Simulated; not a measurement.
# CsZnH3 (model cell, started as cubic perovskite with Zn in the octahedra), mode at q = (-0.5, -0.5, -0.5) of 1092.8i cm⁻¹, pattern of space group no. 139: energy from the parent against largest atomic shift, fitted and tested on a withheld row

System: CsZnH3 (model cell, started as cubic perovskite with Zn in the octahedra), mode at q = (-0.5, -0.5, -0.5) of 1092.8i cm⁻¹, pattern of space group no. 139, 2 Cs, 2 Zn and 6 H in the cell. Cell as run: a = 5.785, b = 5.785, c = 5.785 Å, angles 90.0, 60.0, 60.0°, 10 atoms. From the study “CsZnH3 (model cell, started as cubic perovskite with Zn in the octahedra): following an unstable mode”.

Method: DFT r2SCAN, scalar-relativistic, plane waves, PAW; PAW set soft_1. Settings shared by all rows: cutoff 500 eV. Each path keeps the symmetry of its pattern, so a lower phase may lie along a pattern not tried. The q mesh stands for a supercell only 8.2 Å across, so branches between the solved wavevectors are rough. Spin-orbit coupling is left out, which can matter for the heavy elements here. A phonon run warned that its eigensolver left some bands unconverged in a pass. The starting cell was built on a prototype and not taken from a measurement, so the phase need not exist.

Results; the value marked ? is withheld:

```
largest atomic shift (Å)  energy from the parent (meV/atom)
                       0                               0.00
                    0.04                              -1.10
                    0.08                              -4.29
                    0.14                             -12.29
                    0.22                             -26.88
                    0.32                             -46.42
                    0.45                                  ?
                     0.6                             -41.64
```

**Question.** What energy from the parent should the row at largest atomic shift = 0.45 Å hold? Fit a suitable law to the other rows.

**Law.** Measured from the parent, where it is zero, the energy is expanded in even powers of the amplitude, as for a mode whose two signs are alike. In symbols, E = c2 u² + c4 u⁴ + c6 u⁶, with energy from the parent in meV/atom.

**Fit.** Least squares on 6 rows gives c2 = -662.871, c4 = 2259.7 and c6 = -2054.69.

```
largest atomic shift (Å)  computed      fit  computed − fit
                    0.04     -1.10   -1.055          -0.045
                    0.08     -4.29   -4.150          -0.140
                    0.14    -12.29  -12.140          -0.150
                    0.22    -26.88  -27.022           0.142
                    0.32    -46.42  -46.390          -0.030
                     0.6    -41.64  -41.640           0.000
```

The quadratic term is negative, so the parent is unstable along this mode; the fit's minimum lies at u = 0.45 Å, 58.6 meV/atom down.

**Prediction.** At largest atomic shift = 0.45 Å the law predicts -58.631 meV/atom. The computed value is -62.65 meV/atom, 4.019 below the prediction (6.9 % of it). The row lies between fitted rows, so this is an interpolation. The miss is 39 times the rms residual of the fit, 0.104.

So the prediction fails: the law follows the fitted rows but not this one.

Measured cost of this study's runs, whether or not they are used above (r2SCAN, CsZnH3, cutoff 500 eV), all on 4 threads of Arm Neoverse V1, shared host:

| run | atoms | charge | k-mesh | q-mesh | runs | wall time |
| --- | --- | --- | --- | --- | --- | --- |
| SCF | 5 | 0 | 4×4×4 | – | 1 | 1.8 s |
| cell relaxation | 5 | 0 | 10×10×10 | – | 1 | 11 s |
| cell relaxation | 5 | 0 | 12×12×12 | – | 1 | 9.3 s |
| DFPT phonons | 5 | 0 | 12×12×12 | – | 1 | 4.1 min |
| DFPT phonons | 5 | 0 | 12×12×12 | 2×2×2 | 1 | 17 min |
| SCF | 10 | 0 | 10×6×6 | – | 9 | 6.6 to 17 s each |
| cell relaxation | 10 | 0 | 10×6×6 | – | 1 | 2.1 min |
| cell relaxation | 10 | 0 | 4×4×6 | – | 1 | 15 s |
| DFPT phonons | 10 | 0 | 4×4×6 | – | 1 | 7.1 min |
| SCF | 10 | 0 | 10×10×10 | – | 8 | 11 to 26 s each |
| SCF | 10 | -1 | 10×10×10 | – | 1 | 24 s |

[Logs are printed without paths, hosts, clocks, repeated set-up lines and the standing remarks that a program may print on its own settings, such as how far it seeks lower states.]

[Hosts, paths, dates, database ids (printed as entryN), source tags and the programs' standing remarks are cut or masked in the printed files.]
